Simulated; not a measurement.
## Ta2C monolayer: phonon inputs changed

Aim: a phonon run on Ta2C monolayer at the usual settings, then tests of other inputs against it.

Method: DFT LDA, scalar-relativistic, plane waves, PAW.

This is a report of a sequence of runs, with most program output left out.

**1. The starting structure**

The cell holds 3 atoms: 1 C and 2 Ta. Cell: a = 3.038 Å, b = 3.038 Å, c = 28.600 Å, α = 90.0°, β = 90.0°, γ = 120.0°. Vacuum lies along c.

**2. Modes at Γ**

The cell comes from relaxations at this level that are not shown. The zone centre comes first: it holds the modes that light can see, as far as symmetry allows. No field response is asked, since the mesh shows no gap.

Input file input.yaml:

```yaml
crystal:
  lattice:
    - [3.0382161745, 0.0, 0.0]
    - [-1.5191080873, 2.6311723893, 0.0]
    - [0.0, 0.0, 28.6]
  atoms:
    - { symbol: C, position: [0.0, 0.0, 0.3496503497] }
    - { symbol: Ta, position: [0.3333333333, 0.6666666667, 0.3915034032] }
    - { symbol: Ta, position: [0.6666666667, 0.3333333333, 0.3077972962] }
  periodic: [true, true, false]
kpoints:
  mp_grid: { grid: [18, 18, 1] }
hamiltonian:
  xc: lda
scf:
  occupations: { method: methfessel_paxton, width: 0.15 }
output:
  eigenvalues: true
phonons:
  method: dfpt
```

Started as:

```bash
dft run input.yaml --threads 8 --pin off --max-ram 14336MiB --backend cpu --events-out ev --progress --plain --runs-dir out
```

It took 40 s on 8 threads of Arm Neoverse V2, shared host; peak memory 1.5 GiB; 4.9 min of CPU time.

This step gave:

| Quantity | Value |
| --- | --- |
| gap on the k-mesh | 0 eV |
| sum-rule residual before enforcement | 6.75e-5 eV/Å² |
| point group | -3m |
| area per atom | 2.665 Å² |
| highest optical mode at the zone centre (no LO-TO term) | 692.2 cm⁻¹ |
| lowest optical zone-centre mode | 129.0 cm⁻¹ |

Patterns of degenerate modes are one choice out of their space. The modes at Γ (shares of kinetic energy by element, %):

```
mode  frequency (cm⁻¹)  symmetry  C %  Ta %
   1               0.0  acoustic    3    97
   2               0.0  acoustic    3    97
   3               0.0  acoustic    3    97
   4             129.0        Eg    0   100
   5             129.0        Eg    0   100
   6             206.4       A1g    0   100
   7             628.6       A2u   97     3
   8             692.2        Eu   97     3
   9             692.2        Eu   97     3
```

Displacements in mode 5 (129.0 cm⁻¹), the largest set to 1:
```
C1   0.00  0.00  0.00
Ta2 -0.11 -1.00  0.00
Ta3  0.11  1.00  0.00
```

Displacements in mode 9 (692.2 cm⁻¹), the largest set to 1:
```
C1   0.00  1.00  0.00
Ta2  0.00 -0.03  0.00
Ta3  0.00 -0.03  0.00
```

Before it was imposed, the acoustic sum rule was missed by 6.7e-5 eV/Å². Small misses are needed for a sound result but don't prove that mesh and cutoff are converged. The lowest optical mode is real, 129 cm⁻¹.

**3. Response at finite wavevector**

Stability and thermal properties need the whole zone. Linear response on a 6×6×1 q mesh gives force constants as far as a supercell of that size would.

Changes to input.yaml since step 2:

```diff
@@ -20 +20,10 @@
   method: dfpt
+  qmesh: [6, 6, 1]
+  temperatures: { t_max: 1000, t_step: 50 }
+  qpath:
+    path:
+      - [0.0, 0.0, 0.0]
+      - [0.5, 0.0, 0.0]
+      - [0.33333333, 0.33333333, 0.0]
+      - [0.0, 0.0, 0.0]
+    npoints: 10
```

Wall time 9.9 min (8 threads); peak memory 3 GiB; 77 min of CPU time.

This step gave:

```yaml
sum_rule_residual_before_enforcement: 7.32e-5 eV/Å²
lowest_frequency_on_the_path: 0 cm⁻¹
highest_frequency_on_the_path_or_at_a_solved_wavevector: 731.3 cm⁻¹
mean_frequency: 323.3 cm⁻¹
lowest_mode_on_the_q_mesh_acoustic_modes_at_gamma_apart: 34.74 cm⁻¹
zero_point_energy_per_atom: 60.09 meV
heat_capacity_at_300_k: 19.56 J/(mol atoms K)
vibrational_entropy_at_300_k: 26.03 J/(mol atoms K)
edges_of_the_widest_gap_between_branches_on_path_and_mesh: 206.4, 624.3 cm⁻¹
```

Frequencies (cm⁻¹) solved at each irreducible wavevector; negative means imaginary. Frequencies by wavevector, by row:

| q in reciprocal lattice units | star | mode 1 | mode 2 | mode 3 | mode 4 | mode 5 | mode 6 | mode 7 | mode 8 | mode 9 |
| --- | --- | --- | --- | --- | --- | --- | --- | --- | --- | --- |
| 0 0 0 | 1 | 0 | 0 | 0 | 129 | 129 | 206.4 | 628.6 | 692.2 | 692.2 |
| 0 0.1667 0 | 6 | 34.7 | 58.8 | 106.6 | 130.1 | 134.2 | 200.3 | 639.5 | 691.8 | 709.6 |
| 0 0.3333 0 | 6 | 95.9 | 119.4 | 140.8 | 144.6 | 165.9 | 198.1 | 634.5 | 692.4 | 727 |
| 0 -0.5 0 | 3 | 116 | 146.8 | 148.1 | 150.5 | 175.2 | 200.4 | 624.3 | 714.7 | 731.3 |
| 0.1667 0.1667 0 | 6 | 75.9 | 109.8 | 131.1 | 151.1 | 152.2 | 197.5 | 643.9 | 702 | 715.2 |
| 0.1667 0.3333 0 | 12 | 113.7 | 138.4 | 143.6 | 159.8 | 173.2 | 197.5 | 642.9 | 712.3 | 727.2 |
| 0.3333 0.3333 0 | 2 | 110.2 | 140.4 | 140.4 | 172.2 | 172.2 | 188.5 | 663.4 | 712.5 | 712.5 |

Symmetry leaves 7 wavevectors to solve. The lowest mode among them, the acoustic zeros apart, lies at q = (0, 0.167, 0) and is real, 34.7 cm⁻¹.

**4. Test: one atom moved**

The change under test: one atom moved. Away from rest the second derivatives are not those of a minimum. Against the base run the input also has no q mesh and a cap on SCF iterations.

Input file input.yaml:

```yaml
crystal:
  lattice:
    - [3.0382161745, 0.0, 0.0]
    - [-1.5191080873, 2.6311723893, 0.0]
    - [0.0, 0.0, 28.6]
  atoms:
    - { symbol: C, position: [0.0263312402, 0.0, 0.3496503497] }
    - { symbol: Ta, position: [0.3333333333, 0.6666666667, 0.3915034032] }
    - { symbol: Ta, position: [0.6666666667, 0.3333333333, 0.3077972962] }
  periodic: [true, true, false]
kpoints:
  mp_grid: { grid: [18, 18, 1] }
hamiltonian:
  xc: lda
scf:
  occupations: { method: methfessel_paxton, width: 0.15 }
  max_iter: 50
output:
  eigenvalues: true
phonons:
  method: dfpt
```

Elapsed: 72 s, on 8 threads; peak memory 2.3 GiB.

The run was cut off at the time limit after its SCF cycle had converged; no result of it is taken.

The program's message: “Warning: render”

The fault put into the input: an atom off its rest position.

**5. Test: coarser exchange-correlation grid**

The change under test: coarser exchange-correlation grid. A coarse grid for exchange and correlation breaks translation symmetry slightly, which shows in the acoustic modes. Against the base run the input also has a 2×2×1 q mesh.

Changes to input.yaml since step 4:

```diff
@@ -6,3 +6,3 @@
   atoms:
-    - { symbol: C, position: [0.0263312402, 0.0, 0.3496503497] }
+    - { symbol: C, position: [0.0, 0.0, 0.3496503497] }
     - { symbol: Ta, position: [0.3333333333, 0.6666666667, 0.3915034032] }
@@ -16,3 +16,2 @@
   occupations: { method: methfessel_paxton, width: 0.15 }
-  max_iter: 50
 output:
@@ -21 +20,12 @@
   method: dfpt
+  qmesh: [2, 2, 1]
+  temperatures: { t_max: 1000, t_step: 50 }
+  qpath:
+    path:
+      - [0.0, 0.0, 0.0]
+      - [0.5, 0.0, 0.0]
+      - [0.33333333, 0.33333333, 0.0]
+      - [0.0, 0.0, 0.0]
+    npoints: 10
+basis:
+  xc_grid: 1
```

Run time: 59 s. Hardware: 8 threads; peak memory 1.3 GiB.

This step gave:

```yaml
sum_rule_residual_before_enforcement: 0.01158 eV/Å²
mean_frequency: 323.4 cm⁻¹
lowest_mode_on_the_q_mesh_acoustic_modes_at_gamma_apart: 116.0 cm⁻¹
```

Frequencies (cm⁻¹) solved at each irreducible wavevector; negative means imaginary. Frequencies by wavevector, by row:

```
q in reciprocal lattice units  star  mode 1  mode 2  mode 3  mode 4  mode 5  mode 6  mode 7  mode 8  mode 9
                        0 0 0     1       0       0       0     129     129   206.4   628.6   692.2   692.2
                     0 -0.5 0     3     116   146.8   148.1   150.5   175.2   200.4   624.3   714.7   731.3
```

Patterns of degenerate modes are one choice out of their space. Modes at Γ, with each element's share of the kinetic energy:

(Unchanged from step 2.)

With coarser exchange-correlation grid the modes at Γ move by less than 0.1 cm⁻¹.

**6. Test: Methfessel-Paxton smearing 0.05 eV**

The change under test: Methfessel-Paxton smearing 0.05 eV. Smearing changes how the states near the Fermi level or the gap screen a displacement. Against the base run the input also has a 2×2×1 q mesh.

Changes to input.yaml since step 5:

```diff
@@ -15,3 +15,3 @@
 scf:
-  occupations: { method: methfessel_paxton, width: 0.15 }
+  occupations: { method: methfessel_paxton, width: 0.05 }
 output:
@@ -29,3 +29 @@
     npoints: 10
-basis:
-  xc_grid: 1
```

Elapsed: 60 s, on 8 threads; peak memory 1.4 GiB.

The run was cut off at the time limit after its SCF cycle had converged; no result of it is taken.

The program's message: “Warning: render”

**7. Outcome**

| Quantity | Value |
| --- | --- |
| highest optical mode at the zone centre (no LO-TO term), base | 692 cm⁻¹ |
| lowest optical zone-centre mode, base | 129 cm⁻¹ |
| highest optical mode at the zone centre (no LO-TO term), coarser exchange-correlation grid | 692 cm⁻¹ |
| lowest optical zone-centre mode, coarser exchange-correlation grid | 129 cm⁻¹ |

**Reading.** With one atom moved the run was stopped at its time limit after 72 s, which says nothing on the setting. With coarser exchange-correlation grid the modes at Γ move by less than 0.1 cm⁻¹. With Methfessel-Paxton smearing 0.05 eV the run was stopped at its time limit after 60 s, which says nothing on the setting. With no gap, or one that is small against the smearing, the frequencies hang on the k mesh and the smearing, most of all near Kohn anomalies. In a sheet or slab the interpolated bending branch near Γ is rough, since the rotational sum rule isn't imposed. Spin-orbit coupling is left out, which can matter for the heavy elements here. A phonon run warned that its eigensolver left some bands unconverged in a pass. The starting cell was built on a prototype and not taken from a measurement. These are harmonic frequencies at zero temperature: anharmonic shifts, linewidths and thermal expansion are left out.

[Logs are printed without paths, hosts, clocks, repeated set-up lines and the standing remarks that a program may print on its own settings, such as how far it seeks lower states.]

[Hosts, paths, dates, database ids (printed as entryN), source tags and the programs' standing remarks are cut or masked in the printed files.]
